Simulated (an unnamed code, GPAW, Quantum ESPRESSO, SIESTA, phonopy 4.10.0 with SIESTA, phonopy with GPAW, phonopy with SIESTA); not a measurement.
# Ti2NO2 (P-3m1): modes at Γ in several programs, part 2 of 2

Is this structure of Ti2NO2 (P-3m1) stable at the zone centre, and do the programs agree?

GPAW 26.7.0; DFT LDA, scalar-relativistic, plane waves, GPAW PAW setups (first level; the others are named where they enter).

So far. Step 7 (Relaxing the atoms, SIESTA LDA DZP): The free energy falls by 0.4 meV an atom, and the optimiser's largest gradient ends at 2.5e-4 eV/Å. Step 8 (Forces on displaced atoms, SIESTA LDA DZP): The largest force components lie between 0.33 and 0.57 eV/Å.

## 9. From forces to phonons, SIESTA LDA DZP

The input, phonons.py:

```python
import numpy as np
import phonopy

ph = phonopy.load('phonopy_disp.yaml', produce_fc=False, is_nac=False)
f = np.load('forces.npy')
ph.forces = f - f.mean(axis=1, keepdims=True)
ph.produce_force_constants()
ph.symmetrize_force_constants()
ph.run_qpoints([[0, 0, 0]])
print('THz', np.round(ph.qpoints.frequencies[0], 3))
ph.set_irreps([0, 0, 0], degeneracy_tolerance=0.05)
ph.show_irreps()
```

Run with:

```bash
python phonons.py
```

Worked out from the results:

```yaml
highest_optical_zone_centre_mode_no_lo_to_term: 679.3 cm⁻¹
lowest_optical_zone_centre_mode: -29.01 cm⁻¹
```

No LO-TO term; unit eigenvectors of the mass-weighted matrix. The modes at Γ (shares of kinetic energy by element, %) (negative means imaginary):

```csv
mode,frequency (cm⁻¹),N %,Ti %,O %
1,-29.0,0,98,2
2,-29.0,0,98,2
3,0.0,10,68,23
4,0.0,10,68,23
5,0.0,10,68,23
6,268.5,0,2,98
7,268.5,0,2,98
8,302.8,0,67,33
9,358.1,9,31,60
10,358.1,9,31,60
11,520.7,81,1,17
12,520.7,81,1,17
13,606.4,10,15,76
14,613.8,0,33,67
15,679.3,80,18,2
```

Displacements in mode 2 (-29.0 cm⁻¹), the largest set to 1:
```
N1   0.00  0.00  0.00
Ti2  0.28  1.00  0.00
Ti3 -0.28 -1.00  0.00
O4  -0.06 -0.22  0.00
O5   0.06  0.22  0.00
```

Displacements in mode 11 (520.7 cm⁻¹), the largest set to 1:
```
N1   0.05  1.00  0.00
Ti2  0.00 -0.04  0.00
Ti3  0.00 -0.04  0.00
O4  -0.01 -0.31  0.00
O5  -0.01 -0.31  0.00
```

The highest optical mode goes from 671 cm⁻¹ in the first level to 679 cm⁻¹ in the same cell. An imaginary mode of 29i cm⁻¹ appears.

## 10. Side by side: GPAW LDA 650 (own cell) and SIESTA LDA DZP

Modes are matched by rank at each shared wavevector, so modes of unlike symmetry can be paired where their order differs.

Numbers from this step:

```
root-mean-square difference : 32.25 cm⁻¹
largest difference          : 77.74 cm⁻¹
```

Mode numbers are those of the first run; the acoustic modes at Γ are left out. Frequencies side by side, by row:

```csv
q (reciprocal lattice),mode,GPAW LDA 650 (own cell) (cm⁻¹),SIESTA LDA DZP (cm⁻¹)
0 0 0,4,48.73,-29.01
0 0 0,5,48.73,-29.01
0 0 0,6,277.2,268.5
0 0 0,7,277.2,268.5
0 0 0,8,301.2,302.8
0 0 0,9,365.8,358.1
0 0 0,10,365.8,358.1
0 0 0,11,516.4,520.7
0 0 0,12,516.4,520.7
0 0 0,13,603.2,606.4
0 0 0,14,611.2,613.8
0 0 0,15,671,679.3
```

The largest difference on the solved modes is 77.7 cm⁻¹, 12 % of the first level's highest frequency, between 49 and 29i cm⁻¹ as paired by rank.

## 11. Relaxing the atoms, GPAW LDA dzp

The cell is kept, and the atoms are brought to rest at this level, so that the force constants belong to its own geometry. Atomic orbitals (dzp) on a grid make a smaller and less complete basis than plane waves.

This step: DFT LDA, scalar-relativistic, numerical atomic orbitals (dzp), GPAW PAW setups (GPAW 26.7.0).

The input, relax.py:

```python
import os
import numpy as np
from ase.io import read, write
from gpaw import GPAW, FermiDirac
from ase.constraints import FixSymmetry
from ase.optimize import BFGS

def calculator(label):
    return GPAW(mode='lcao', basis='dzp', h=0.14, xc='LDA', kpts={'size': (15, 15, 1), 'gamma': True},
                occupations=FermiDirac(0.1), convergence={'density': 1e-7}, maxiter=200, txt=label + '.txt')

atoms = read('POSCAR')
atoms.set_constraint(FixSymmetry(atoms, symprec=1e-3))
atoms.calc = calculator('relax')
opt = BFGS(atoms, trajectory='relax.traj')
if not opt.run(fmax=0.002, steps=80):
    raise RuntimeError('relaxation not converged')
print('cell', atoms.cell.cellpar().round(4), 'volume per atom', round(atoms.get_volume() / len(atoms), 4))
```

The input, POSCAR:

```
N  Ti O 
 1.0000000000000000
     2.9491915233104398    0.0000000000000000    0.0000000000000000
    -1.4745957866552200    2.5540747653788105    0.0000000000000000
     0.0000000000000000    0.0000000000000000   20.0000000000000000
 N   Ti  O  
   1   2   2
Direct
  0.0000000000000000  0.0000000000000000  0.5000000000000000
  0.3333333333333333  0.6666666666666666  0.5623366000000000
  0.6666666666666666  0.3333333333333333  0.4376634000000000
  0.6666666666666666  0.3333333333333333  0.6088286000000001
  0.3333333333333333  0.6666666666666666  0.3911714000000000
```

Run with:

```bash
mpirun -n 4 gpaw python relax.py
```

Hardware: 4 MPI ranks of Intel Xeon at 2.70GHz, shared host.

The run was cut off at its time limit.

The time allotted to this level ran out, so this level gives no phonons.

## 12. The ladder

Results are set side by side.

Optical modes at the zone centre, no LO-TO term. Levels:

```csv
level,volume (Å³/atom),highest (cm⁻¹),median (cm⁻¹),lowest optical (cm⁻¹),imaginary modes
GPAW LDA 650 (own cell),30.13,671,365.8,48.7,0
SIESTA LDA DZP,30.13,679.3,358.1,-29,2
```

The highest mode spans 671.0 to 679.3 cm⁻¹ over the rows.

## 13. Outcome

* space group after relaxation: P-3m1
* highest and lowest optical mode, GPAW LDA 650 (own cell): 671 and 49 cm⁻¹
* highest and lowest optical mode, SIESTA LDA DZP: 679 and -29 cm⁻¹
* highest optical zone-centre mode (no LO-TO term) (first level): 671.0 cm⁻¹

With GPAW LDA the optical modes of Ti2NO2 at the zone centre run from 49 to 671 cm⁻¹, so it is stable at Γ. In the first level's cell, SIESTA LDA DZP misses GPAW LDA 650 by 4.8 % of its highest frequency (root mean square). Imaginary modes count as negative numbers here; near zero a small change of the force constants moves a frequency far, so these shares overstate differences in soft modes and another measure could rank the levels otherwise. Where modes are paired by rank, a crossing of modes can hide larger changes than these shares show. No phonons were obtained from Quantum ESPRESSO LDA and GPAW LDA dzp. Only SIESTA LDA DZP has imaginary modes at the zone centre. These are harmonic frequencies at zero temperature: anharmonic shifts and linewidths and thermal expansion are left out. The sheet is repeated along c with vacuum between and no cut of the Coulomb interaction. In a metal the frequencies hang on the k mesh and the smearing, most of all near Kohn anomalies. The runs are without spin polarisation, although the cell has an odd electron count or an open d or f shell, so a magnetic state was not tested. The unnamed code's run uses PAW files made for PBE under another functional. The sheet was typed on a prototype. The electrons are smeared by 0.1 eV in the forces, which acts like an electron temperature; in a metal or semimetal, modes can move by several per cent with it and with the k mesh.

[Host names and launcher messages were left out of these logs when they were recorded.]

[Logs are printed without paths, hosts, clocks, repeated set-up lines and the standing remarks that a program may print on its own settings, such as how far it seeks lower states.]

[Hosts, paths, dates, database ids (printed as entryN), source tags and the programs' standing remarks are cut or masked in the printed files.]

[This study's Quantum ESPRESSO runs used version 7.5.]
